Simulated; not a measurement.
# GeH/GeH (chair bilayer): the gap up the ladder of methods

Aim: the gap of GeH/GeH (chair bilayer) at several levels of theory on one structure, with the time that each takes.

Method: density functionals, hybrids and G0W0, plane waves, PAW.

### Step 1. Set-up

The cell holds 8 atoms: 4 Ge and 4 H. Cell: a = 3.998 Å, b = 3.998 Å, c = 40.000 Å, α = 90.0°, β = 90.0°, γ = 120.0°. Regions: layer 1 (GeH), 4 atoms (2 Ge and 2 H); layer 2 (GeH), 4 atoms (2 Ge and 2 H). Vacuum lies along c.

The structure was relaxed with PBEsol-D3(BJ). The runs that relaxed it are not among those shown. The Coulomb interaction is cut off across the vacuum.

### Step 2. PBEsol on the 6×6×1 mesh

Levels along a band path, at the cheap level, show where the edges lie and whether the meshes to come will hold them.

This step: DFT, PBEsol, plane waves, PAW; PAW set soft_1.

input.yaml reads:

```yaml
crystal:
  lattice:
    - [3.998435107, 0.0, 0.0]
    - [-1.9992175535, 3.462746378, 0.0]
    - [0.0, 0.0, 40.0]
  atoms:
    - { symbol: Ge, position: [0.3333333333, 0.6666666667, 0.4520411675] }
    - { symbol: Ge, position: [0.6666666667, 0.3333333333, 0.4337475179] }
    - { symbol: H, position: [0.3333333333, 0.6666666667, 0.4906471677] }
    - { symbol: H, position: [0.6666666667, 0.3333333333, 0.3950850362] }
    - { symbol: Ge, position: [0.3333333333, 0.6666666667, 0.5662524821] }
    - { symbol: Ge, position: [0.6666666667, 0.3333333333, 0.5479588325] }
    - { symbol: H, position: [0.3333333333, 0.6666666667, 0.6049149638] }
    - { symbol: H, position: [0.6666666667, 0.3333333333, 0.5093528323] }
  periodic: [true, true, false]
kpoints:
  mp_grid: { grid: [6, 6, 1] }
  band_path:
    path:
      - [0, 0, 0]
      - [0.5, 0, 0]
      - [0.3333333333333, 0.3333333333333, 0]
      - [0, 0, 0]
    npoints: 10
hamiltonian:
  xc: pbesol
  pseudopotentials: { kind: paw, paw: { folder: soft_1 }, xc_functional: pbe }
scf:
  occupations: { method: fermi_dirac, width: 0.02 }
  n_extra_bands: 6
output:
  eigenvalues: true
  write_density: true
  write_potential: true
  elf: true
  volumetric_format: npy
```

Started as:

```
> dft run input.yaml --threads 4 --pin off --max-ram 17510MiB --backend cpu --events-out ev --progress --plain --runs-dir out
```

Numbers of over 12 decimals in the logs are rounded to 6 here.

The program printed:

```text
scf.n_extra_bands = 6 over 30 filled bands (N_el = 60.0): the run solves 36 bands
Engine: dft, aarch64-unknown-linux-gnu
Pseudopotentials: kind: paw
Pseudopotential: Ge, paw, valence charge 14, recommended cutoff 420 eV (normal), soft_1/Ge.paw
Pseudopotential: H, paw, valence charge 1, recommended cutoff 420 eV (normal), soft_1/H.paw
Functional definition: PBEsol
  exchange = pbesol_x
  correlation = pbesol_c
Crystal: 8 atoms, lattice volume = 553.823 Å³
Basis set: ecut = 420 eV, 10909 PW (Γ)
Bands: 36, of which v1, the nominal top of the filled ones, is band 30 counted from 1 (29 counted from 0)
Symmetry: 12 space group operations
Space group: P-3m1 (ITA 164), of the structure as read, at distance tolerance 8.2e-5 Å
k-points: 7 of 36
Non-local potential: Ge, projectors of the file, l = 0: 2, l = 1: 2, l = 2: 3, l = 3: 1
Non-local potential: H, projectors of the file, l = 0: 2, l = 1: 1
PAW form: soft (Blöchl's): semilocal exchange-correlation on the pseudo side does not see the compensation charge
PAW frozen core: Ge, regenerated for the run's functional, and the local potential with it (the file was generated under x = pbe(κ = 0.804, μ = 0.219515), c = pbe(β = 0.066725))
PAW one-centre angular grid: Ge, 590 points (default); XC on 64 Gauss nodes
PAW one-centre angular grid: H, 110 points (default); XC on 64 Gauss nodes
Initial density: superposition of atomic densities (neutral atoms: chi_scale 0, normalization atom)
Initial wavefunctions: pseudopotential atomic-orbital guess
Functional: x = pbesol(κ = 0.804, μ = 0.123457), c = pbesol(β = 0.046)
SCF iter   1: F=—  HF=-17076.503234 eV  |F-HF|=—  |Δ(HF+E_count)|=         —  Δρ=2.63e-2  dr2=3.21e0  ethr=3.10e-3  ⟨swp⟩=11.0  Hψ=1323  notcnv=0
preconditioner: auto → Resta (q_TF=auto, 1.884 Å⁻¹)  ε∞=1.6  [insulator: Δε(μ)=1.161 eV  Ē_g=9.237 eV  σ=0.020 eV  W_gap=1.00  n_scr=64 (ndim 8)  ℏωp=7.1 eV  f_vac=0.736  D(μ)=0.00/eV (n_scr^D=0)  ε∞_Penn≈1.6  vacuum switching on, ρ_ref=6.2e-3 e/Å³]
SCF iter   2: F=—  HF=-17075.746285 eV  |F-HF|=—  |Δ(HF+E_count)|=   7.57e-1  Δρ=1.16e-2  dr2=6.57e-1  ethr=3.10e-3  ⟨swp⟩=3.0  Hψ=402  notcnv=0  defer=11
SCF iter   3: F=—  HF=-17075.607174 eV  |F-HF|=—  |Δ(HF+E_count)|=   1.39e-1  Δρ=2.30e-3  dr2=1.55e-1  ethr=1.10e-3  ⟨swp⟩=3.6  Hψ=400  notcnv=0  defer=11
SCF iter   4: F=—  HF=-17075.579942 eV  |F-HF|=—  |Δ(HF+E_count)|=   2.72e-2  Δρ=9.34e-4  dr2=9.46e-3  ethr=2.58e-4  ⟨swp⟩=4.6  Hψ=409  notcnv=0  defer=11
SCF iter   5: F=—  HF=-17075.580485 eV  |F-HF|=—  |Δ(HF+E_count)|=   5.43e-4  Δρ=3.17e-4  dr2=4.28e-4  ethr=1.58e-5  ⟨swp⟩=3.1  Hψ=424  notcnv=0  defer=11
SCF iter   6: F=—  HF=-17075.581059 eV  |F-HF|=—  |Δ(HF+E_count)|=   5.73e-4  Δρ=5.11e-5  dr2=1.51e-5  ethr=7.14e-7  ⟨swp⟩=3.0  Hψ=500  notcnv=0  defer=11
SCF iter   7: F=—  HF=-17075.581095 eV  |F-HF|=—  |Δ(HF+E_count)|=   3.67e-5  Δρ=1.49e-5  dr2=1.33e-6  ethr=2.52e-8  ⟨swp⟩=2.4  Hψ=469  notcnv=0  defer=11
SCF iter   8: F=—  HF=-17075.581097 eV  |F-HF|=—  |Δ(HF+E_count)|=   2.07e-6  Δρ=4.36e-6  dr2=1.02e-7  ethr=2.21e-9  ⟨swp⟩=2.9  Hψ=494  notcnv=0  defer=11
SCF iter   9: F=-17075.581098 eV  HF=-17075.581098 eV  |F-HF|=1.62e-9  |Δ(HF+E_count)|=   3.28e-7  Δρ=1.23e-6  dr2=9.25e-9  ethr=1.67e-10  ⟨swp⟩=15.1  Hψ=1197  notcnv=0
SCF 1 converged in 9 iterations: F = -17075.581098 eV  dr2 = 9.25e-9
[...]
NSCF: frozen V_eff on 31 k-points
WARN: The output density's exchange-correlation potential varies sharply where the density is thin. Do not read a vacuum level from v_tot or v_xc, or from such a field of the output density. On a cell that repeats whose density bears no net charge and no dipole along the vacuum's axis use v_es (v_loc + v_h of the components); under efield.dipole_correction with no amplitude use v_es + v_field, which holds any externa [...]
SCF converged after 9 iterations
Free energy (F): -17075.581098 eV
Harris-Foulkes:  -17075.581098 eV  (|F-HF|=1.62e-9)
Internal energy: -17075.581098 eV  (E = F + TS)
E sigma→0 (E₀):  -17075.581098 eV
Fermi energy:    -4.263639 eV
--- Per-component energies (eV) ---
  E_band       = -1346.298835
  E_kinetic    = 423.028710
  E_local      = -180569.984180  (includes V_loc(G=0)·N_el)
  E_nonlocal   = 884.069104
  E_hartree    = 89698.847739
  E_xc         = -317.310974
  E_vxc        = -303.562640  (∫ρ·V_xc dr)
  E_paw        = -7896.252835  (= ΣΔE_a)
  E_vpaw       = -1177.550695  (= ΣTr[D̂ρ^β])
  E_aug_tail   = -0.003546  (compensation charges beyond the density's cutoff)
  E_ewald      = 80698.353133
  E_core_change = 3.671751  (= ΣΔE_core)
  E_smearing   = -0.000000  (= −TS)
  E_closure    = 0.000000  (closes the sum)
  Σ components = -17075.581098   (vs F -17075.581098, Δ=0.00e0)
--- Band table (eV; the first three rows and the last of 7) ---
  k-point 0: bands = [... 26 lower, -4.9132, -4.9132, -4.8228, -4.8228, -3.7185, -3.4422, -1.0753 (-1.0753°), -0.7330, ... 2 higher]
  k-point 1: bands = [... 26 lower, -6.9195, -6.3598, -5.4642, -5.3655, -2.4459, -2.2617, -1.1372 (-1.1372°), -0.6071 (-0.6071°), ... 2 higher]
  k-point 2: bands = [... 26 lower, -7.4837, -7.2334, -6.2175, -6.1126, -2.9602, -2.6126, -1.1328, -0.5833 (-0.5833°), ... 2 higher]
  k-point 6: bands = [... 26 lower, -8.3676, -8.2257, -7.5710, -7.5710, -1.3532, -0.9189, -0.9189, -0.0070, ... 2 higher]
  ° read free of the cell's end (the report's vacuum.weakly_bound_levels)
```

It took 7.6 s on 4 threads of Arm Neoverse V1, shared host; peak memory 0.93 GiB.

The column dr2 measures how far the density is from self-consistency, as an energy; F and HF (Harris–Foulkes) agree once it is small.

Numbers from this step:

```yaml
filled_bands: 30
gap: 1.104 eV
valence_top_at: Γ
conduction_bottom_at: Γ
least_direct_gap: 1.104 eV
cell_height: 40.00 Å
thickness_between_outer_atoms: 8.393 Å
ionisation_potential_top_face: 4.823 eV
electron_affinity_top_face: 3.719 eV
```

The gap is direct, at Γ.

### Step 3. PBEsol+SOC on the 6×6×1 mesh

Spin-orbit coupling can split or shift the edges; a non-collinear run measures by how much.

This step: DFT, PBEsol with spin-orbit coupling, plane waves, PAW; PAW set soft_1.

Changes to input.yaml since step 2:

```diff
@@ -18,19 +18,14 @@
   band_path:
-    path:
-      - [0, 0, 0]
-      - [0.5, 0, 0]
-      - [0.3333333333333, 0.3333333333333, 0]
-      - [0, 0, 0]
-    npoints: 10
+    path: [[0.0, 0.0, 0.0], [0.5, 0.0, 0.0], [0.3333333333, 0.3333333333, 0.0]]
+    npoints: 1
 hamiltonian:
   xc: pbesol
-  pseudopotentials: { kind: paw, paw: { folder: soft_1 }, xc_functional: pbe }
+  pseudopotentials: { kind: paw_fr, paw: { folder: soft_1 }, xc_functional: pbe }
 scf:
   occupations: { method: fermi_dirac, width: 0.02 }
-  n_extra_bands: 6
+  n_extra_bands: 12
+magnetization:
+  noncollinear: true
+  spin_orbit: true
 output:
   eigenvalues: true
-  write_density: true
-  write_potential: true
-  elf: true
-  volumetric_format: npy
```

The program printed:

```text
[...]
non-collinear run that drives no moment, with spin-orbit: no starting moment large enough to seed its density (crystal.atoms[].spin), no starting occupations that ask for one, no magnetisation constraint and no magnetic field, so the semilocal B_xc is pinned to zero
Crystal: 8 atoms, lattice volume = 553.823 Å³
Basis set: ecut = 420 eV, 10909 PW (Γ)
Bands: 72, of which v1, the nominal top of the filled ones, is band 60 counted from 1 (59 counted from 0)
Symmetry: 12 space group operations + 12 with time reversal
[...]
k-points: 7 of 36
Projection manifold: j_resolved (fully-relativistic pseudo-atomic orbitals)
[...]
SCF iter   1: F=—  HF=-17076.877510 eV  |F-HF|=—  |Δ(HF+E_count)|=         —  Δρ=2.63e-2  dr2=3.19e0  dr2_m=0.00e0 (ungated)  ethr=3.10e-3  |M|=0.00e0 ∫|m|=0.00e0 μB  |m|>n=0.0e0 m-floor=0.0e0 τ_xc=0.0e0  β_m=0.30  ⟨swp⟩=10.1  Hψ=1435  notcnv=0
[...]
site 4: m = (+0.0000, +0.0000, +0.0000) μB, |m| = 0.0000 μB  (R = 0.64 Å)
  site 5: m = (+0.0000, +0.0000, +0.0000) μB, |m| = 0.0000 μB  (R = 0.64 Å)
  site 6: m = (+0.0000, +0.0000, +0.0000) μB, |m| = 0.0000 μB  (R = 0.64 Å)
  site 7: m = (+0.0000, +0.0000, +0.0000) μB, |m| = 0.0000 μB  (R = 0.64 Å)
Free energy (F): -17075.957750 eV
[...]
Internal energy: -17075.957750 eV  (E = F + TS)
E sigma→0 (E₀):  -17075.957750 eV
Fermi energy:    -4.220636 eV
[...]
--- Band table (eV; the first three rows and the last of 7) ---
  k-point 0: bands = [... 56 lower, -4.8170, -4.8170, -4.7247, -4.7247, -3.7168, -3.7168, -3.4420, -3.4420, ... 8 higher]
  k-point 1: bands = [... 56 lower, -5.4618, -5.4618, -5.3630, -5.3630, -2.4464, -2.4464, -2.2618, -2.2618, ... 8 higher]
  k-point 2: bands = [... 56 lower, -6.2155, -6.2155, -6.1111, -6.1111, -2.9592, -2.9592, -2.6117, -2.6117, ... 8 higher]
  k-point 6: bands = [... 56 lower, -7.5838, -7.5838, -7.5561, -7.5561, -1.3524, -1.3524, -0.9272, -0.9272, ... 8 higher]
  ° read free of the cell's end (the report's vacuum.weakly_bound_levels)
[key lines of the parts left out:]
SCF converged after 9 iterations
Magnetization: |M| = 0.0000 μB,  M = (+0.0000, +0.0000, +0.0000) μB
```

The job ended after 29 s (4 threads; peak memory 2.4 GiB; 1.9 min of CPU time).

Numbers from this step:

| Item | Value |
| --- | --- |
| gap | 1.008 eV |
| valence top at | Γ |
| conduction bottom at | Γ |
| least direct gap | 1.008 eV |
| cell height | 40.00 Å |
| thickness between outer atoms | 8.393 Å |
| ionisation potential (top face) | 4.725 eV |
| electron affinity (top face) | 3.717 eV |

The gap stands −0.10 eV against PBEsol.

### Step 4. HSE06 on the 3×3×1 mesh

The screened hybrid is the usual rung above semilocal functionals: a quarter of exact exchange, cut off beyond a few ångström.

This step: DFT, HSE06, plane waves, PAW; PAW set soft_1.

Changes to input.yaml since step 3:

```diff
@@ -16,3 +16,3 @@
 kpoints:
-  mp_grid: { grid: [6, 6, 1] }
+  mp_grid: { grid: [3, 3, 1] }
   band_path:
@@ -21,10 +21,7 @@
 hamiltonian:
-  xc: pbesol
-  pseudopotentials: { kind: paw_fr, paw: { folder: soft_1 }, xc_functional: pbe }
+  xc: hse06
+  pseudopotentials: { kind: paw, paw: { folder: soft_1 } }
 scf:
-  occupations: { method: fermi_dirac, width: 0.02 }
-  n_extra_bands: 12
-magnetization:
-  noncollinear: true
-  spin_orbit: true
+  occupations: { method: fixed }
+  n_extra_bands: 6
 output:
```

The program printed:

```text
[...]
davidson cushion auto → on  (no smearing: the cushion is to keep the highest requested band from converging to the state above it; pin scf.eigensolver.cushion to override)
Crystal: 8 atoms, lattice volume = 553.823 Å³
Basis set: ecut = 420 eV, 10909 PW (Γ)
Bands: 36, of which v1, the nominal top of the filled ones, is band 30 counted from 1 (29 counted from 0)
[... 1 set-up line as in the run before ...]
[...]
k-points: 3 of 9
[...]
Internal energy: -17245.554284 eV  (E = F + TS)
E sigma→0 (E₀):  -17245.554284 eV
Fermi energy:    -5.226180 eV
[...]
--- Band table (eV) ---
  k-point 0: bands = [... 26 lower, -5.3207, -5.3207, -5.2262, -5.2262, -3.1608, -2.9762, -0.8063, -0.4868, ... 2 higher]
  k-point 1: bands = [... 26 lower, -8.2632, -7.9477, -6.7078, -6.5998, -2.5042, -2.1429, -0.6520, -0.1558, ... 2 higher]
  k-point 2: bands = [... 26 lower, -8.9494, -8.8077, -8.3244, -8.3244, -0.8927, -0.3847, -0.3847, 0.4635, ... 2 higher]
  the weakly bound empty levels are not read free of the cell's end (exact_exchange)
[key lines of the parts left out:]
Free energy (F): -17245.554284 eV
```

The job ended after 72 s (4 threads; peak memory 3.9 GiB; 4.5 min of CPU time).

Numbers from this step:

| Property | Result |
| --- | --- |
| gap | 2.065 eV |
| valence top at | Γ |
| conduction bottom at | Γ |
| least direct gap | 2.065 eV |
| ionisation potential (top face) | 5.226 eV |
| electron affinity (top face) | 3.161 eV |

The gap stands +0.96 eV against PBEsol.

### Step 5. G0W0@PBEsol, 6×6×1 mesh, 512 empty bands, screening to 55 eV, PAW set soft_1 files

Now the one-shot GW correction: screening in the RPA, then the self-energy of the levels asked for. This step takes PAW set soft_1 files.

This step: G0W0 on PBEsol, plane waves, PAW; PAW set soft_1.

Changes to input.yaml since step 4:

```diff
@@ -16,13 +16,14 @@
 kpoints:
-  mp_grid: { grid: [3, 3, 1] }
-  band_path:
-    path: [[0.0, 0.0, 0.0], [0.5, 0.0, 0.0], [0.3333333333, 0.3333333333, 0.0]]
-    npoints: 1
+  mp_grid: { grid: [6, 6, 1] }
 hamiltonian:
-  xc: hse06
-  pseudopotentials: { kind: paw, paw: { folder: soft_1 } }
+  xc: pbesol
+  pseudopotentials: { kind: paw, paw: { folder: soft_1 }, xc_functional: pbe }
 scf:
   occupations: { method: fixed }
-  n_extra_bands: 6
-output:
-  eigenvalues: true
+  convergence: { dr2_threshold: 1.0e-10 }
+gw:
+  n_empty_bands: 512
+  ecut_chi: 55.0
+  qp_bands: [v2, c2]
+  qp_kpoints: band_edges
+  screening: { model: contour_deformation }
```

The program printed:

```text
[...]
Crystal: 8 atoms, lattice volume = 553.823 Å³
Basis set: ecut = 420 eV, 10909 PW (Γ)
Bands: 38, of which v1, the nominal top of the filled ones, is band 30 counted from 1 (29 counted from 0)
[... 1 set-up line as in the run before ...]
[...]
k-points: 7 of 36
[...]
1    32     -2.2617    -9.0036    -3.4634   -13.0643  0.7189    -1.6324    -1.6644  root
[...]
3    29     -6.5095   -15.1286     1.6732   -13.0884  0.7017    -6.8865    -6.8764  root
     3    30     -6.4030   -15.2391     1.6441   -13.2379  0.7035    -6.7690    -6.7601  root
     3    31     -3.0403    -7.8978    -3.3458   -11.7155  0.7276    -2.5524    -2.5686  root
     3    32     -2.9389    -8.0696    -3.4149   -11.9886  0.7247    -2.4152    -2.4348  root
[key lines of the parts left out:]
SCF converged after 11 iterations
Free energy (F): -17075.581098 eV
Fermi energy:    -4.822879 eV
```

Run time: 5.3 min. Hardware: 4 threads; peak memory 4.4 GiB; 21 min of CPU time.

This step gave:

```yaml
bands_summed: 542
plane_waves_in_the_screening_matrix: 559
g0w0_gap_on_the_mesh: 2.094 eV
k_of_the_valence_top: 0, 0, 0
k_of_the_conduction_bottom: 0, 0, 0
starting_gap_on_the_mesh: 1.104 eV
least_direct_g0w0_gap_on_the_computed_points: 2.094 eV
```

The gap on the mesh goes from 1.10 eV to 2.09 eV, a correction of +0.99 eV. Between the two edge states, bare exchange in place of the xc potential would open the gap by 5.16 eV, and correlation takes back 4.17 eV.

### Step 6. All levels together

Times are wall times on 4 threads of Arm Neoverse V1, shared host, good to a factor of about two. G0W0 rows are gaps on the mesh, lowered by the amount that the mesh misses the start's edges, a rough step that assumes the same correction there, and left as they are where G0W0 moved an edge. Each GW time includes its own self-consistent start, and the row with a band path holds that path's cost.

```
      level   mesh  empty bands, cutoff  gap (eV)  least direct gap (eV)     time
     PBEsol  6×6×1                    -      1.10                   1.10    7.6 s
 PBEsol+SOC  6×6×1                    -      1.01                   1.01     29 s
      HSE06  3×3×1                    -      2.07                   2.07     72 s
G0W0@PBEsol  6×6×1           512, 55 eV      2.09                      -  5.3 min
```

### Step 7. Outcome

```
PBEsol           : 1.10 eV
PBEsol+SOC       : 1.01 eV
HSE06            : 2.07 eV
G0W0@PBEsol      : 2.09 eV (542 bands)
how G0W0 is read : gap on the mesh, lowered by the amount that the mesh misses the start's edges, a rough step that assumes the same correction there
known limits     : not at the basis limit; coarse mesh for a sheet; no spin-orbit coupling
```

The lowest rung within 0.25 eV of G0W0@PBEsol is HSE06 (2.07 eV). Of the functionals, HSE06 lies nearest G0W0@PBEsol (−0.03 eV), at 0.23 times its time. Spin-orbit coupling changes the PBEsol gap by −0.10 eV; only rows marked SOC hold it. Bands and cutoff are finite, so the gap is not at the basis limit. The miss can reach some tenths of an eV and take either sign; the mesh is an error of its own. The mesh in the plane is coarse for a sheet; gap and any exciton binding can still move on denser ones.

[Paths, hosts, dates, memory and timing lines, banners, echoed tables and standing remarks are left out of the program output.]

[Logs are printed without paths, hosts, clocks, repeated set-up lines and the standing remarks that a program may print on its own settings, such as how far it seeks lower states.]

[Runs of the session that timed out or met a known fault of the program may be left out.]

[Cells called generated may have been cut or substituted from an entry of the Crystallography Open Database or the Materials Project.]

[Hosts, paths, dates, database ids (printed as entryN), source tags and the programs' standing remarks are cut or masked in the printed files.]
